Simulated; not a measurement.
```xyz
2
Lattice="2.626 0.000 0.000 -1.313 2.274 0.000 0.000 0.000 28.188" Properties=species:S:1:pos:R:3 subject="Phonons of Pt-Rh stack of (111) layers" method="DFT PBEsol, scalar-relativistic, plane waves, PAW; PAW set soft_1" program="unnamed code" settings_of_one_run="cutoff 420 eV, 8×8×1 k-mesh, Methfessel-Paxton occupations, smearing width 0.2 eV, 2×2×1 q-mesh, PAW set soft 1" cost="7 runs, 6.2 min in all on 4 threads of Arm Neoverse V1, shared host (the runs of this entry)" notes="Values taken over the cell’s volume include its vacuum. The program’s warnings: eigensolver not converged and vibrations at or below zero. No spin–orbit coupling, which matters for Pt. The structure is a hand-built model. The structure was built by hand as an ordered model, and its stability against other phases was not tested." phonon_run_of_the_rows_without_a_label_of_their_own="PBEsol, q 2×2×1, k 8×8×1" softest_mode_on_the_q_mesh="58.2 cm⁻¹ at q = (0.5, 0, 0)" highest_frequency_solved_or_plainly_interpolated="223 cm⁻¹"
Pt    0.000    0.000    5.459
Rh    0.000    1.516    7.735
```

[Logs are printed without paths, hosts, clocks, repeated set-up lines and the standing remarks that a program may print on its own settings, such as how far it seeks lower states.]

[Hosts, paths, dates, database ids (printed as entryN), source tags and the programs' standing remarks are cut or masked in the printed files.]
